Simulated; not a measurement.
# From PBEsol to G0W0: MoS2/WS2 (heterobilayer)

Aim: the quasiparticle gap of MoS2/WS2 (heterobilayer), starting from PBEsol.

Program: an electronic-structure code. Level of theory: PBEsol, then G0W0 on it, plane waves, PAW. Results are calculated unless marked as measured.

### Step 1. The starting structure

The cell holds 6 atoms: 1 Mo, 4 S and 1 W. Cell: a = 3.116 Å, b = 3.116 Å, c = 41.200 Å, α = 90.0°, β = 90.0°, γ = 120.0°. Regions: layer 1 (MoS2), 3 atoms (1 Mo and 2 S); layer 2 (WS2), 3 atoms (1 W and 2 S). Vacuum lies along c.

The structure was relaxed with PBEsol-D3(BJ). The runs that relaxed it are not among those shown. Spin-orbit coupling is left out unless a step names it. The default PAW set here is soft_1. Its files were made with PBE; for other functionals the partial waves and projectors stay those of PBE. The Coulomb interaction is cut off across the vacuum.

### Step 2. Bands along the symmetry lines

Levels along a band path and on the mesh show where this functional puts the band edges.

This step: DFT, PBEsol, plane waves, PAW.

File input.yaml:

```yaml
crystal:
  lattice:
    - [3.1163843718, 0.0, 0.0]
    - [-1.5581921859, 2.6988680339, 0.0]
    - [0.0, 0.0, 41.2]
  atoms:
    - { symbol: Mo, position: [0.3333333333, 0.6666666667, 0.4284835154] }
    - { symbol: S, position: [0.6666666667, 0.3333333333, 0.4664004256] }
    - { symbol: S, position: [0.6666666667, 0.3333333333, 0.3905485319] }
    - { symbol: W, position: [0.6666666667, 0.3333333333, 0.5712424273] }
    - { symbol: S, position: [0.3333333333, 0.6666666667, 0.6094514681] }
    - { symbol: S, position: [0.3333333333, 0.6666666667, 0.5330469004] }
  periodic: [true, true, false]
kpoints:
  mp_grid: { grid: [9, 9, 1] }
  band_path:
    path:
      - [0, 0, 0]
      - [0.5, 0, 0]
      - [0.3333333333333, 0.3333333333333, 0]
      - [0, 0, 0]
    npoints: 10
hamiltonian:
  xc: pbesol
  pseudopotentials: { kind: paw, paw: { folder: "./paw" } }
scf:
  occupations: { method: fermi_dirac, width: 0.02 }
  n_extra_bands: 6
output:
  eigenvalues: true
  write_density: true
  write_potential: true
  elf: true
  volumetric_format: npy
```

Run with:

```sh
dft run input.yaml --threads 3 --pin off --max-ram 92160MiB --backend cuda --events-out ev --progress --plain --runs-dir out --devices 1 --max-vram 13GiB
```

Numbers of over 12 decimals in the logs are rounded to 6 here.

The log of the run:

```text
Warning: <dir> the record states the generating functional pbe (its physics header spells it `PBE`), which answers neither for hamiltonian.xc's functional nor for the pbesol family's — results may be inconsistent (PPs are generated against a specific XC)
Warning: <dir> the record states the generating functional pbe (its physics header spells it `PBE`), which answers neither for hamiltonian.xc's functional nor for the pbesol family's — results may be inconsistent (PPs are generated against a specific XC)
Warning: <dir> the record states the generating functional pbe (its physics header spells it `PBE`), which answers neither for hamiltonian.xc's functional nor for the pbesol family's — results may be inconsistent (PPs are generated against a specific XC)
scf.n_extra_bands = 6 over 26 filled bands (N_el = 52.0): the run solves 32 bands
GPUs: using 1 of 1 available (devices: 1).
Engine: dft, x86_64-unknown-linux-gnu
Pseudopotentials: kind: paw
Pseudopotential: Mo, paw, valence charge 14, recommended cutoff 420 eV (normal), <dir>
Pseudopotential: S, paw, valence charge 6, recommended cutoff 420 eV (normal), <dir>
Pseudopotential: W, paw, valence charge 14, recommended cutoff 420 eV (normal), <dir>
Functional definition: PBEsol
  exchange = pbesol_x
  correlation = pbesol_c
device memory: the entry about to start is reckoned to put 3.0 GiB on a device that reports 61.1 GiB free (of which the cap on the GPU budget leaves the run 13.0 GiB)
GPU FFT provider: cuFFT
GPU libraries: cuBLAS 13.8.2, cuFFT 12.4.0, cuSOLVER 12.3.4
Crystal: 6 atoms, lattice volume = 346.521 Å³
Basis set: ecut = 420 eV, 6725 PW (Γ)
Bands: 32, of which v1, the nominal top of the filled ones, is band 26 counted from 1 (25 counted from 0)
Symmetry: 6 space group operations
Space group: P3m1 (ITA 156), of the structure as read, at distance tolerance 7.0e-5 Å
k-points: 12 of 81 (time reversal used)
Non-local potential: Mo, projectors of the file, l = 0: 3, l = 1: 2, l = 2: 2, l = 3: 1
Non-local potential: S, projectors of the file, l = 0: 2, l = 1: 2, l = 2: 1
Non-local potential: W, projectors of the file, l = 0: 3, l = 1: 2, l = 2: 2, l = 3: 1
PAW form: soft (Blöchl's): semilocal exchange-correlation on the pseudo side does not see the compensation charge
PAW frozen core: Mo, regenerated for the run's functional, and the local potential with it (the file was generated under x = pbe(κ = 0.804, μ = 0.219515), c = pbe(β = 0.066725))
PAW frozen core: S, regenerated for the run's functional, and the local potential with it (the file was generated under x = pbe(κ = 0.804, μ = 0.219515), c = pbe(β = 0.066725))
PAW frozen core: W, regenerated for the run's functional, and the local potential with it (the file was generated under x = pbe(κ = 0.804, μ = 0.219515), c = pbe(β = 0.066725))
PAW one-centre angular grid: Mo, 590 points (default); XC on 64 Gauss nodes
PAW one-centre angular grid: S, 110 points (default); XC on 64 Gauss nodes
PAW one-centre angular grid: W, 590 points (default); XC on 64 Gauss nodes
Initial wavefunctions: pseudopotential atomic-orbital guess
GPU buffer pool allocated for 165888 grid points (all kernels)
GPU transforms: local potential and band sums: pruned to the plane-wave sphere, on 24×24×288
Functional: x = pbesol(κ = 0.804, μ = 0.123457), c = pbesol(β = 0.046)
SCF iter   1: F=—  HF=-18702.022077 eV  |F-HF|=—  |Δ(HF+E_count)|=         —  Δρ=3.76e-2  dr2=6.79e0  ethr=3.10e-3  ⟨swp⟩=19.1  Hψ=3602  notcnv=0
preconditioner: auto → Resta (q_TF=auto, 1.989 Å⁻¹)  ε∞=2.9  [insulator: Δε(μ)=1.044 eV  Ē_g=8.797 eV  σ=0.020 eV  W_gap=1.00  n_scr=26 (ndim 8)  ℏωp=12.0 eV  f_vac=0.688  D(μ)=0.00/eV (n_scr^D=0)  ε∞_Penn≈2.9  vacuum switching on, ρ_ref=5.6e-3 e/Å³]
SCF iter   2: F=—  HF=-18700.825210 eV  |F-HF|=—  |Δ(HF+E_count)|=    1.20e0  Δρ=2.07e-2  dr2=4.19e0  ethr=3.10e-3  ⟨swp⟩=4.6  Hψ=1131  notcnv=0  defer=12
preconditioner: auto → LDOS  [insulator: Δε(μ)=0.095 eV  Ē_g=8.097 eV  σ=0.020 eV  W_gap=0.82  n_scr=26 (ndim 8)  ℏωp=12.0 eV  f_vac=0.689  D(μ)=0.27/eV (n_scr^D=4)  ε∞_Penn≈3.2  β→1.0]
SCF iter   3: F=—  HF=-18700.587235 eV  |F-HF|=—  |Δ(HF+E_count)|=   2.38e-1  Δρ=1.23e-2  dr2=2.36e0  ethr=3.10e-3  ⟨swp⟩=5.1  Hψ=1060  notcnv=0  defer=12
SCF iter   4: F=—  HF=-18700.442907 eV  |F-HF|=—  |Δ(HF+E_count)|=   1.44e-1  Δρ=8.17e-3  dr2=2.50e0  ethr=3.10e-3  ⟨swp⟩=4.3  Hψ=774  notcnv=0  defer=12
SCF iter   5: F=—  HF=-18700.223235 eV  |F-HF|=—  |Δ(HF+E_count)|=   2.20e-1  Δρ=3.32e-3  dr2=1.13e-1  ethr=3.10e-3  ⟨swp⟩=3.8  Hψ=649  notcnv=0
SCF iter   6: F=—  HF=-18700.245645 eV  |F-HF|=—  |Δ(HF+E_count)|=   2.24e-2  Δρ=3.20e-3  dr2=2.16e-1  ethr=2.17e-4  ⟨swp⟩=4.2  Hψ=916  notcnv=0  defer=24
SCF iter   7: F=—  HF=-18700.226858 eV  |F-HF|=—  |Δ(HF+E_count)|=   1.88e-2  Δρ=1.54e-3  dr2=5.39e-2  ethr=2.17e-4  ⟨swp⟩=5.3  Hψ=1293  notcnv=0
SCF iter   8: F=—  HF=-18700.220990 eV  |F-HF|=—  |Δ(HF+E_count)|=   5.87e-3  Δρ=6.93e-4  dr2=6.68e-3  ethr=1.04e-4  ⟨swp⟩=4.2  Hψ=712  notcnv=0
SCF iter   9: F=—  HF=-18700.220163 eV  |F-HF|=—  |Δ(HF+E_count)|=   8.27e-4  Δρ=2.21e-4  dr2=2.41e-4  ethr=1.28e-5  ⟨swp⟩=3.2  Hψ=857  notcnv=0
SCF iter  10: F=—  HF=-18700.220189 eV  |F-HF|=—  |Δ(HF+E_count)|=   2.63e-5  Δρ=9.32e-5  dr2=3.31e-5  ethr=4.63e-7  ⟨swp⟩=3.7  Hψ=978  notcnv=0  defer=4
SCF iter  11: F=—  HF=-18700.220521 eV  |F-HF|=—  |Δ(HF+E_count)|=   3.32e-4  Δρ=2.97e-5  dr2=1.05e-5  ethr=6.36e-8  ⟨swp⟩=3.1  Hψ=795  notcnv=0  defer=4
SCF iter  12: F=—  HF=-18700.220520 eV  |F-HF|=—  |Δ(HF+E_count)|=   1.18e-6  Δρ=9.08e-6  dr2=6.60e-7  ethr=2.03e-8  ⟨swp⟩=2.9  Hψ=708  notcnv=0  defer=4
SCF iter  13: F=—  HF=-18700.220520 eV  |F-HF|=—  |Δ(HF+E_count)|=   4.19e-8  Δρ=4.37e-6  dr2=4.20e-7  ethr=1.27e-9  ⟨swp⟩=3.6  Hψ=839  notcnv=0  defer=4
SCF iter  14: F=—  HF=-18700.220520 eV  |F-HF|=—  |Δ(HF+E_count)|=   6.36e-9  Δρ=2.96e-6  dr2=1.49e-7  ethr=8.08e-10  ⟨swp⟩=3.0  Hψ=643  notcnv=0  defer=4
SCF iter  15: F=-18700.220520 eV  HF=-18700.220520 eV  |F-HF|=4.50e-8  |Δ(HF+E_count)|=   6.75e-9  Δρ=1.30e-6  dr2=4.87e-8  ethr=1.92e-10  ⟨swp⟩=9.6  Hψ=1306  notcnv=0
SCF 1 converged in 15 iterations: F = -18700.220520 eV  dr2 = 4.87e-8
  greatest PAW one-centre occupation: 0.999 electrons in one spin orbital (limit 2), on the W atom at site 3 (counted from 0), in its partial waves of l = 0
device memory: the entry about to start is reckoned to put 3.9 GiB on a device that reports 54.3 GiB free (of which the cap on the GPU budget leaves the run 13.0 GiB)
NSCF: frozen V_eff on 31 k-points
WARN: The output density's exchange-correlation potential varies sharply where the density is thin. Do not read a vacuum level from v_tot or v_xc, or from such a field of the output density. On a cell that repeats whose density bears no net charge and no dipole along the vacuum's axis use v_es (v_loc + v_h of the components); under efield.dipole_correction with no amplitude use v_es + v_field, which holds any externa [...]
SCF converged after 15 iterations
Free energy (F): -18700.220520 eV
Harris-Foulkes:  -18700.220520 eV  (|F-HF|=4.50e-8)
Internal energy: -18700.220520 eV  (E = F + TS)
E sigma→0 (E₀):  -18700.220520 eV
Fermi energy:    -4.680051 eV
--- Per-component energies (eV) ---
  E_band       = -1200.479747
  E_kinetic    = 1273.131213
  E_local      = -196547.632446  (includes V_loc(G=0)·N_el)
  E_nonlocal   = 266.173106
  E_hartree    = 97478.106530
  E_xc         = -796.186336
  E_vxc        = -784.678267  (∫ρ·V_xc dr)
  E_paw        = -13974.555010  (= ΣΔE_a)
  E_vpaw       = -363.671006  (= ΣTr[D̂ρ^β])
  E_aug_tail   = 0.000194  (compensation charges beyond the density's cutoff)
  E_ewald      = 93600.063273
  E_core_change = 0.678955  (= ΣΔE_core)
  E_smearing   = -0.000000  (= −TS)
  E_closure    = 0.000000  (closes the sum)
  Σ components = -18700.220520   (vs F -18700.220520, Δ=0.00e0)
--- Band table (eV; the first three rows and the last of 12) ---
  k-point 0: bands = [... 22 lower, -7.2437, -7.2437, -6.2355, -5.2400, -2.9896, -2.9896, -2.7684, -2.7684, ... 2 higher]
  k-point 1: bands = [... 22 lower, -7.2082, -6.8005, -6.2578, -5.5922, -3.1959, -3.1485, -2.9889, -2.9428, ... 2 higher]
  k-point 2: bands = [... 22 lower, -7.4691, -7.0089, -6.6017, -6.4972, -3.7639, -3.3773, -3.2893, -3.0043, ... 2 higher]
  k-point 11: bands = [... 22 lower, -8.0957, -8.0917, -5.9677, -5.7251, -4.0223, -3.6655, -3.2101, -2.2881, ... 2 higher]
```

Run time: 17 s. Hardware: 1 × NVIDIA H100 80GB HBM3 (shared by 6 runs) with 3 threads of AMD EPYC 7R13 (Zen 3), shared host; peak memory 1 GiB.

Reading the cycles: dr2 is the Hartree energy of the density residual (eV), the measure of convergence; HF is the Harris–Foulkes estimate of the energy, which meets the free energy F at convergence.

Numbers from this step:

| Item | Value |
| --- | --- |
| filled bands | 26 |
| gap | 1.080 eV |
| valence top at | Γ |
| conduction bottom at | k = (0.167, 0.167, 0.000) |
| least direct gap | 1.703 eV |
| cell height | 41.20 Å |
| thickness between outer atoms | 9.019 Å |
| ionisation potential (top face) | 5.214 eV |
| electron affinity (top face) | 4.134 eV |

Over mesh and path the gap is 1.080 eV, from k = Γ to k = (0.167, 0.167, 0.000). The least direct gap found is 1.703 eV, at k = (0.333, 0.333, 0.000). On the 9×9×1 mesh alone the same run gives 1.170 eV, so that mesh misses an edge of PBEsol: 1.170 − 1.080 = +0.090 eV. The program's warnings for this run: pseudo functional mismatch; xc potential rough in thin density.

The electronic bands at the labelled points (eV, zero at the top of the highest nominally filled band):

```csv
point,band 23,band 24,band 25,band 26,band 27,band 28,band 29,band 30
Γ,-2.00,-2.00,-1.00,0.00,2.25,2.25,2.47,2.47
halfway,-2.34,-1.90,-1.54,-1.43,1.45,1.79,1.98,2.19
M,-1.68,-1.52,-1.47,-1.36,1.81,2.29,2.65,3.03
halfway,-2.87,-2.51,-1.06,-0.88,1.68,2.27,2.51,2.68
K,-2.86,-2.85,-0.73,-0.49,1.22,1.57,2.03,2.95
halfway,-1.87,-1.71,-1.51,-1.41,1.08,1.65,1.95,2.17
Γ,-2.00,-2.00,-1.00,0.00,2.25,2.25,2.47,2.47
```

Valence density in the ca plane at fractional y = 0.333, with atoms of S and W within 0.2 Å of it. It is the smooth field of the valence electrons, not physical close to the nuclei.

Ten steps, logarithmic in the rise over the least value, from '0' (0.0 e/Å³) to '9' (5.5 e/Å³), each cell a mean:
```
00000000000000001345665444556553212344567764
00000000000000002466665434566665211234699985
00000000000000012465466434564565311234799985
00000000000000002466665434566664211234689985
00000000000000001345555444455543212344567754
00000000000000000123444555444322123455444444
00000000000000000112334565433221123455443344
00000000000000000123444555444432123445444444
```
Columns run along c (16.0 Å, from fractional 0.22 to 0.60 of the cell), rows up along a (3.1 Å). Atoms in or near the plane, at fractional coordinates: S at (0.47, 0.67), S at (0.39, 0.67), W at (0.57, 0.67).

ELF in the ca plane at fractional y = 0.333, with atoms of S and W within 0.2 Å of it. It is the smooth field of the valence electrons, not physical close to the nuclei.

Values, 5 rows by 16 columns, each cell a mean:
```
0.80 0.72 0.54 0.36 0.71 0.74 0.14 0.40 0.43 0.45 0.40 0.19 0.02 0.00 0.00 0.00
0.91 0.27 0.55 0.42 0.24 0.82 0.13 0.18 0.50 0.49 0.20 0.04 0.00 0.00 0.00 0.00
0.79 0.71 0.54 0.36 0.68 0.74 0.15 0.40 0.44 0.46 0.40 0.20 0.03 0.00 0.00 0.00
0.22 0.44 0.27 0.27 0.42 0.24 0.39 0.72 0.38 0.36 0.71 0.61 0.14 0.01 0.00 0.00
0.20 0.42 0.26 0.26 0.40 0.22 0.40 0.73 0.39 0.36 0.72 0.62 0.14 0.01 0.00 0.00
```
Columns run along c (16.0 Å, from fractional 0.36 to 0.75 of the cell), rows up along a (3.1 Å). Atoms in or near the plane, at fractional coordinates: S at (0.47, 0.67), S at (0.39, 0.67), W at (0.57, 0.67).

[end of part 1 of 2]

[Paths, hosts, dates, memory and timing lines, banners, echoed tables and standing remarks are left out of the program output.]

[Logs are printed without paths, hosts, clocks, repeated set-up lines and the standing remarks that a program may print on its own settings, such as how far it seeks lower states.]

[Runs of the session that timed out or met a known fault of the program may be left out.]

[Cells called generated may have been cut or substituted from an entry of the Crystallography Open Database or the Materials Project.]

[Hosts, paths, dates, database ids (printed as entryN), source tags and the programs' standing remarks are cut or masked in the printed files.]
